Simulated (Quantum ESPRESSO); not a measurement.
# Bands by layer and vacuum level of an H-terminated C(111) film of 8 planes, part 2 of 4

Wanted: the bands by layer, the work function or ionisation potential, and valence spectra of an H-terminated C(111) film of 8 planes.

Quantum ESPRESSO 7.5; DFT, PBEsol, plane waves, ultrasoft GBRV pseudopotentials, scalar-relativistic.

So far, gap on the k-mesh (eV): step 2 (relaxing the atoms) 2.86.

### Step 3. Self-consistent run

The self-consistent run comes first.

scf.in reads:

```
&control
  calculation = 'scf'
  prefix = 'pes'
  outdir = './tmp'
  pseudo_dir = './pp'
  tprnfor = .true.
/
&system
  ibrav = 0
  nat = 10
  ntyp = 2
  ecutwfc = 40.0
  ecutrho = 200.0
  occupations = 'smearing'
  nbnd = 27
  smearing = 'fd'
  degauss = 0.00147
/
&electrons
  conv_thr = 6e-08
  mixing_beta = 0.3
  electron_maxstep = 120
  mixing_mode = 'local-TF'
/
ATOMIC_SPECIES
H 1.0080 h_pbesol_v1.4.uspp.F.UPF
C 12.0110 c_pbesol_v1.2.uspp.F.UPF
CELL_PARAMETERS angstrom
 2.522250140 0.000000000 0.000000000
 1.261125070 2.184331680 0.000000000
 0.000000000 0.000000000 22.913078700
ATOMIC_POSITIONS crystal
H 0.000000000 0.000000000 0.693526170
C 0.000000000 0.000000000 0.644756310
C 0.666666670 0.666666670 0.623629210
C 0.666666670 0.666666670 0.556174480
C 0.333333330 0.333333330 0.533704690
C 0.333333330 0.333333330 0.466295310
C 0.000000000 0.000000000 0.443825520
C 0.000000000 0.000000000 0.376370790
C 0.666666670 0.666666670 0.355243690
H 0.666666670 0.666666670 0.306473830
K_POINTS automatic
12 12 1 0 0 0
```

Started as:

```
$ OMP_NUM_THREADS=1 mpirun -n 4 pw.x -nk 4 -in scf.in > scf.out
```

Log:

```text
[banner, memory and clock lines left out]
Program PWSCF v.7.5 starts

          URL

     Message from routine setup:
     using ibrav=0 with symmetry is DISCOURAGED, use correct ibrav instead

     G-vector sticks info

     bravais-lattice index     =            0
     lattice parameter (alat)  =       4.7664  a.u.
     unit-cell volume          =     851.8964 (a.u.)^3
     number of atoms/cell      =           10
     number of atomic types    =            2
     number of electrons       =        34.00
     number of Kohn-Sham states=           27
     kinetic-energy cutoff     =      40.0000  Ry
     charge density cutoff     =     200.0000  Ry
     scf convergence threshold =      6.0E-08
     mixing beta               =       0.3000
     number of iterations used =            8  local-TF  mixing
     Exchange-correlation= SLA  PW   PSX  PSC
                           (   1   4  10   8   0   0   0)

     celldm(1)=   4.766362  celldm(2)=   0.000000  celldm(3)=   0.000000
     celldm(4)=   0.000000  celldm(5)=   0.000000  celldm(6)=   0.000000

     crystal axes: (cart. coord. in units of alat)
               a(1) = (   1.000000   0.000000   0.000000 )
               a(2) = (   0.500000   0.866025   0.000000 )
               a(3) = (   0.000000   0.000000   9.084380 )

     reciprocal axes: (cart. coord. in units 2 pi/alat)
               b(1) = (  1.000000 -0.577351  0.000000 )
               b(2) = (  0.000000  1.154701  0.000000 )
               b(3) = (  0.000000  0.000000  0.110079 )

     PseudoPot. # 1 for H  read from file:
     ./pp/h_pbesol_v1.4.uspp.F.UPF
     Pseudo is Ultrasoft, Zval =  1.0
     Generated by new atomic code, or converted to UPF format
     Using radial grid of  615 points,  2 beta functions with:
                l(1) =   0
                l(2) =   0
     Q(r) pseudized with  8 coefficients,  rinner =    0.700

     PseudoPot. # 2 for C  read from file:
     ./pp/c_pbesol_v1.2.uspp.F.UPF
     Pseudo is Ultrasoft + core correction, Zval =  4.0
     Generated by new atomic code, or converted to UPF format
     Using radial grid of  721 points,  4 beta functions with:
                l(1) =   0
                l(2) =   0
                l(3) =   1
                l(4) =   1
     Q(r) pseudized with  8 coefficients,  rinner =    1.100   1.100   1.100

     atomic species   valence    mass     pseudopotential
     H                 1.00     1.00800     H ( 1.00)
     C                 4.00    12.01100     C ( 1.00)

     12 Sym. Ops., with inversion, found ( 6 have fractional translation)

   Cartesian axes

     site n.     atom                  positions (alat units)
         1        H      tau(   1) = (   0.0000000   0.0000000   6.3002553  )
         2        C      tau(   2) = (   0.0000000   0.0000000   5.8572113  )
         3        C      tau(   3) = (   1.0000000   0.5773500   5.6652847  )
         4        C      tau(   4) = (   1.0000000   0.5773500   5.0525003  )
         5        C      tau(   5) = (   0.5000000   0.2886750   4.8483762  )
         6        C      tau(   6) = (   0.5000000   0.2886750   4.2360038  )
         7        C      tau(   7) = (   0.0000000   0.0000000   4.0318797  )
         8        C      tau(   8) = (   0.0000000   0.0000000   3.4190953  )
         9        C      tau(   9) = (   1.0000000   0.5773500   3.2271687  )
        10        H      tau(  10) = (   1.0000000   0.5773500   2.7841247  )

     number of k points=    19  Fermi-Dirac smearing, width (Ry)=  0.0015
                       cart. coord. in units 2pi/alat
        k(    1) = (   0.0000000   0.0000000   0.0000000), wk =   0.0138889
        k(    2) = (   0.0000000   0.0962251   0.0000000), wk =   0.0833333
        k(    3) = (   0.0000000   0.1924502   0.0000000), wk =   0.0833333
        k(    4) = (   0.0000000   0.2886753   0.0000000), wk =   0.0833333
        k(    5) = (   0.0000000   0.3849004   0.0000000), wk =   0.0833333
        k(    6) = (   0.0000000   0.4811254   0.0000000), wk =   0.0833333
        k(    7) = (   0.0000000  -0.5773505   0.0000000), wk =   0.0416667
        k(    8) = (   0.0833333   0.1443376   0.0000000), wk =   0.0833333
        k(    9) = (   0.0833333   0.2405627   0.0000000), wk =   0.1666667
        k(   10) = (   0.0833333   0.3367878   0.0000000), wk =   0.1666667
        k(   11) = (   0.0833333   0.4330129   0.0000000), wk =   0.1666667
        k(   12) = (   0.0833333  -0.6254631   0.0000000), wk =   0.1666667
        k(   13) = (   0.1666667   0.2886753   0.0000000), wk =   0.0833333
        k(   14) = (   0.1666667   0.3849004   0.0000000), wk =   0.1666667
        k(   15) = (   0.1666667  -0.6735756   0.0000000), wk =   0.1666667
        k(   16) = (   0.1666667  -0.5773505   0.0000000), wk =   0.0833333
        k(   17) = (   0.2500000  -0.7216882   0.0000000), wk =   0.0833333
        k(   18) = (   0.2500000  -0.6254631   0.0000000), wk =   0.1666667
        k(   19) = (   0.3333333  -0.5773505   0.0000000), wk =   0.0277778

     Dense  grid:    40839 G-vectors     FFT dimensions: (  24,  24, 200)

     Smooth grid:    29287 G-vectors     FFT dimensions: (  24,  24, 180)

     Initial potential from superposition of free atoms

     starting charge      33.9997, renormalised to      34.0000

     negative rho (up, down):  3.661E-04 0.000E+00
     Starting wfcs are   34 randomized atomic wfcs

     per-process dynamical memory:    39.3 Mb

     Self-consistent Calculation

     iteration #  1     ecut=    40.00 Ry     beta= 0.30
     Davidson diagonalization with overlap
     ethr =  1.00E-02,  avg # of iterations =  3.3

     negative rho (up, down):  8.701E-07 0.000E+00

     total energy              =     -94.30663669 Ry
     estimated scf accuracy    <       0.73828605 Ry

     iteration #  2     ecut=    40.00 Ry     beta= 0.30
     Davidson diagonalization with overlap
     ethr =  2.17E-03,  avg # of iterations =  1.1

     total energy              =     -94.08870910 Ry
     estimated scf accuracy    <       0.48235905 Ry

     iteration #  3     ecut=    40.00 Ry     beta= 0.30
     Davidson diagonalization with overlap
     ethr =  1.42E-03,  avg # of iterations =  5.3

     total energy              =     -94.14157273 Ry
     estimated scf accuracy    <       0.05753449 Ry

     iteration #  4     ecut=    40.00 Ry     beta= 0.30
     Davidson diagonalization with overlap
     ethr =  1.69E-04,  avg # of iterations =  7.2

     total energy              =     -94.13680181 Ry
     estimated scf accuracy    <       0.06073615 Ry

     iteration #  5     ecut=    40.00 Ry     beta= 0.30
[...]
estimated scf accuracy    <       0.00210645 Ry

     iteration # 12     ecut=    40.00 Ry     beta= 0.30
     Davidson diagonalization with overlap
     ethr =  5.55E-06,  avg # of iterations =  7.8

     negative rho (up, down):  8.707E-04 0.000E+00

     total energy              =     -94.12740010 Ry
     estimated scf accuracy    <       0.00175175 Ry

     iteration # 13     ecut=    40.00 Ry     beta= 0.30
     Davidson diagonalization with overlap
     ethr =  5.15E-06,  avg # of iterations =  5.0

     negative rho (up, down):  1.265E-03 0.000E+00

     total energy              =     -94.12777287 Ry
     estimated scf accuracy    <       0.00040221 Ry

     iteration # 14     ecut=    40.00 Ry     beta= 0.30
     Davidson diagonalization with overlap
     ethr =  1.18E-06,  avg # of iterations =  6.7

     negative rho (up, down):  9.200E-04 0.000E+00

     total energy              =     -94.12776307 Ry
     estimated scf accuracy    <       0.00006846 Ry

     iteration # 15     ecut=    40.00 Ry     beta= 0.30
     Davidson diagonalization with overlap
     ethr =  2.01E-07,  avg # of iterations =  5.7

     negative rho (up, down):  8.067E-04 0.000E+00

     total energy              =     -94.12779348 Ry
     estimated scf accuracy    <       0.00007572 Ry

     iteration # 16     ecut=    40.00 Ry     beta= 0.30
     Davidson diagonalization with overlap
     ethr =  2.01E-07,  avg # of iterations =  2.1

     negative rho (up, down):  4.527E-04 0.000E+00

     total energy              =     -94.12778484 Ry
     estimated scf accuracy    <       0.00002941 Ry

     iteration # 17     ecut=    40.00 Ry     beta= 0.30
     Davidson diagonalization with overlap
     ethr =  8.65E-08,  avg # of iterations =  6.2

     negative rho (up, down):  1.797E-04 0.000E+00

     total energy              =     -94.12778937 Ry
     estimated scf accuracy    <       0.00000110 Ry

     iteration # 18     ecut=    40.00 Ry     beta= 0.30
     Davidson diagonalization with overlap
     ethr =  3.24E-09,  avg # of iterations =  5.9

     negative rho (up, down):  1.746E-04 0.000E+00

     total energy              =     -94.12778955 Ry
     estimated scf accuracy    <       0.00000010 Ry

     iteration # 19     ecut=    40.00 Ry     beta= 0.30
     Davidson diagonalization with overlap
     ethr =  2.95E-10,  avg # of iterations =  2.2

     negative rho (up, down):  1.534E-04 0.000E+00

     End of self-consistent calculation

          k = 0.0000 0.0000 0.0000 (  3651 PWs)   bands (ev):

   -18.2954 -17.3642 -15.8126 -13.9160  -9.7748  -7.3789  -4.2854  -1.1313
     0.2850   0.2850   0.8333   0.8333   1.5035   1.6846   1.6846   2.5440
     2.5440   5.4023   5.5031   6.4268   7.2837   8.6609   8.9821   8.9821
     9.3401  10.0745  10.0745

          k = 0.0000 0.0962 0.0000 (  3653 PWs)   bands (ev):

   -18.1247 -17.1954 -15.6476 -13.7578  -9.6188  -7.2402  -4.1799  -1.0988
    -0.5704  -0.1040   0.0309   0.4917   0.8969   1.4001   1.4306   1.8557
     2.2959   5.5859   5.6496   6.5906   7.4930   8.6051   9.1685   9.3481
     9.7573   9.9378  10.4820

          k = 0.0000 0.1925 0.0000 (  3622 PWs)   bands (ev):

   -17.6143 -16.6910 -15.1550 -13.2858  -9.1645  -6.8424  -3.9056  -2.5643
    -1.9602  -0.9517  -0.9432  -0.8769  -0.2949   0.0990   0.6976   1.2744
     1.6573   6.0737   6.1081   7.1256   8.0556   8.4236   9.2741   9.8141
    10.2457  10.3549  10.8091

          k = 0.0000 0.2887 0.0000 (  3618 PWs)   bands (ev):

   -16.7704 -15.8579 -14.3436 -12.5112  -8.4828  -6.3041  -4.9651  -4.2267
    -3.5163  -2.9906  -1.8905  -1.8425  -1.1507  -0.9225  -0.1063   0.7927
     0.8974   6.7584   6.8695   7.9657   8.1578   9.0649   9.1243  10.0422
    10.4390  11.0721  11.1945

          k = 0.0000 0.3849 0.0000 (  3644 PWs)   bands (ev):

   -15.6066 -14.7130 -13.2382 -11.4719  -8.1139  -7.3489  -6.1838  -5.9540
    -4.7025  -4.1219  -2.8456  -2.5653  -1.8558  -1.2325  -0.7839   0.2063
     0.2439   7.2752   7.7774   8.2753   8.7696   9.5585   9.9001  10.3926
    10.7048  11.0807  11.6051

          k = 0.0000 0.4811 0.0000 (  3644 PWs)   bands (ev):

   -14.1594 -13.3145 -11.9764 -10.5619  -9.3195  -9.1205  -7.9048  -6.3735
[...]
11.3309  11.5857  12.0728

          k = 0.0000-0.5774 0.0000 (  3664 PWs)   bands (ev):

[...]
11.1938  11.7419  12.1604

          k = 0.0833 0.1443 0.0000 (  3625 PWs)   bands (ev):

[...]
10.2183  10.4279  10.6229

          k = 0.0833 0.2406 0.0000 (  3613 PWs)   bands (ev):

[...]
10.5328  10.9140  11.3965

          k = 0.0833 0.3368 0.0000 (  3636 PWs)   bands (ev):

[...]
10.8841  11.1295  11.8205

          k = 0.0833 0.4330 0.0000 (  3645 PWs)   bands (ev):

[...]
11.1996  11.2869  11.8413

          k = 0.0833-0.6255 0.0000 (  3654 PWs)   bands (ev):

[...]
11.5274  11.8917  12.4943

          k = 0.1667 0.2887 0.0000 (  3639 PWs)   bands (ev):

[...]
11.0152  12.0352  12.1695

          k = 0.1667 0.3849 0.0000 (  3640 PWs)   bands (ev):

[...]
11.7553  12.0243  12.2740

          k = 0.1667-0.6736 0.0000 (  3646 PWs)   bands (ev):

[...]
12.0094  12.2312  12.3003

          k = 0.1667-0.5774 0.0000 (  3646 PWs)   bands (ev):

[...]
12.1484  12.4886  12.6688

          k = 0.2500-0.7217 0.0000 (  3645 PWs)   bands (ev):

[...]
-5.4696  -5.3233  -4.4410  -4.0084  -4.0078  -3.1081  -2.2442  -1.5434
    -0.5464   8.8012   9.1806   9.8647  10.4458  11.6873  11.7726  11.7998
    11.9780  12.8574  13.4987

          k = 0.2500-0.6255 0.0000 (  3668 PWs)   bands (ev):

   -12.3512 -11.6568 -10.8097  -9.7866  -9.4464  -8.6748  -8.1382  -7.4951
    -6.1163  -5.5532  -5.4162  -4.2366  -3.8288  -2.7939  -2.5385  -1.8265
    -1.3409   8.9804   9.5883  10.1947  10.6244  11.5576  11.8929  12.6439
    13.0354  13.6591  13.8564

          k = 0.3333-0.5774 0.0000 (  3633 PWs)   bands (ev):

   -11.0611 -11.0267 -11.0267  -9.7447  -9.7447  -8.5305  -8.1430  -8.1430
    -6.3678  -5.8682  -5.8682  -5.4272  -2.8642  -2.8642  -2.3929  -2.0771
    -2.0771   9.2195   9.9495   9.9495  10.1449  11.9428  11.9428  13.2296
    13.4091  13.4091  15.3665

     the Fermi energy is     4.9221 ev

!    total energy              =     -94.12778959 Ry
     estimated scf accuracy    <       0.00000003 Ry
     smearing contrib. (-TS)   =      -0.00000000 Ry
     internal energy E=F+TS    =     -94.12778959 Ry

     The total energy is F=E-TS. E is the sum of the following terms:
     one-electron contribution =   -2023.28177621 Ry
     hartree contribution      =    1023.69457806 Ry
     xc contribution           =     -30.64006956 Ry
     ewald contribution        =     936.09947813 Ry

     convergence has been achieved in  19 iterations

     negative rho (up, down):  1.534E-04 0.000E+00

     Forces acting on atoms (cartesian axes, Ry/au):

     atom    1 type  1   force =    -0.00000000   -0.00000000    0.00044366
     atom    2 type  2   force =     0.00000000    0.00000000   -0.00062107
     atom    3 type  2   force =     0.00000000    0.00000000    0.00015980
     atom    4 type  2   force =     0.00000000    0.00000000   -0.00586892
     atom    5 type  2   force =    -0.00000000    0.00000000    0.00017304
     atom    6 type  2   force =     0.00000000   -0.00000000   -0.00017304
     atom    7 type  2   force =     0.00000000   -0.00000000    0.00586892
     atom    8 type  2   force =     0.00000000    0.00000000   -0.00015980
     atom    9 type  2   force =     0.00000000    0.00000000    0.00062107
     atom   10 type  1   force =     0.00000000    0.00000000   -0.00044366

     Total force =     0.008376     Total SCF correction =     0.000207

     XML data file, charge density, pseudopotentials, collected wavefunctions

                                        0.00s GPU  (     542 calls)
```

The job ended after 21 s (4 MPI ranks of Arm Neoverse V2, shared host).

This step gave:

* gap on the k-mesh: 2.858 eV

### Step 4. Planar potential and vacuum level

pp.x writes the bare plus Hartree potential and average.x takes its planar mean, whose flat part in the vacuum is the vacuum level.

pp.in reads:

```
&inputpp
  prefix = 'pes'
  outdir = './tmp'
  filplot = 'v.dat'
  plot_num = 11
/
```

average.in reads:

```
1
v.dat
1.0
400
3
3.779
```

Started as:

```
$ OMP_NUM_THREADS=1 pp.x -in pp.in > pp.out
$ OMP_NUM_THREADS=1 average.x < average.in > average.out
```

Log:

```text
[banner, memory and clock lines left out]
Program POST-PROC v.7.5 starts

          URL

     ./tmp/pes.save/

     IMPORTANT: XC functional enforced from input :
     Exchange-correlation= PBESOL
                           (   1   4  10   8   0   0   0)
     Any further DFT definition will be discarded
     Please, verify this is what you really want

     G-vector sticks info

     negative rho (up, down):  1.534E-04 0.000E+00

     Calling punch_plot, plot_num =  11
     Writing data to file  v.dat
     Message from routine chdens:
     namelist plot not found or invalid, exiting
```

Wall time 1.2 s (1 MPI rank).

This step gave:

| Item | Value |
| --- | --- |
| ionisation potential, upper face | 3.7 eV |
| upper vacuum level less the lowest empty level (Kohn–Sham affinity) | 0.8417 eV |
| ionisation potential, lower face | 3.7 eV |

From the valence-band maximum. Table of planar mean, electrostatic potential by z:

| z (Å) | planar mean, electrostatic potential (eV) |
| --- | --- |
| 0.0 | 3.70 |
| 0.5 | 3.70 |
| 1.0 | 3.70 |
| 1.5 | 3.70 |
| 2.0 | 3.70 |
| 2.5 | 3.70 |
| 3.0 | 3.70 |
| 3.5 | 3.70 |
| 4.0 | 3.70 |
| 4.5 | 3.70 |
| 5.0 | 3.68 |
| 5.5 | 3.64 |
| 6.0 | 3.43 |
| 6.5 | 2.50 |
| 7.0 | -0.230 |
| 7.5 | -0.947 |
| 8.0 | -14.3 |
| 8.5 | -19.9 |
| 9.0 | -7.38 |
| 9.5 | -1.47 |
| 10.0 | -13.4 |
| 10.5 | -19.6 |
| 11.0 | -9.04 |
| 11.5 | -1.13 |
| 12.0 | -11.7 |
| 12.5 | -19.8 |
| 13.0 | -10.9 |
| 13.5 | -1.12 |
| 14.0 | -10.1 |
| 14.5 | -20.4 |
| 15.0 | -11.7 |
| 15.5 | -0.245 |
| 16.0 | 0.0470 |
| 16.5 | 2.79 |
| 17.0 | 3.49 |
| 17.5 | 3.65 |
| 18.0 | 3.69 |
| 18.5 | 3.70 |
| 19.0 | 3.70 |
| 19.5 | 3.70 |
| 20.0 | 3.70 |
| 20.5 | 3.70 |
| 21.0 | 3.70 |
| 21.5 | 3.70 |
| 22.0 | 3.70 |
| 22.5 | 3.70 |

[end of part 2 of 4]

[Logs are printed without paths, hosts, clocks, repeated set-up lines and the standing remarks that a program may print on its own settings, such as how far it seeks lower states.]

[Hosts, paths, dates, database ids (printed as entryN), source tags and the programs' standing remarks are cut or masked in the printed files.]

[Maps of the electrostatic potential energy from the unnamed code leave out the sawtooth potential of an applied field or a dipole correction, so their vacuum need not be flat; work functions include it.]
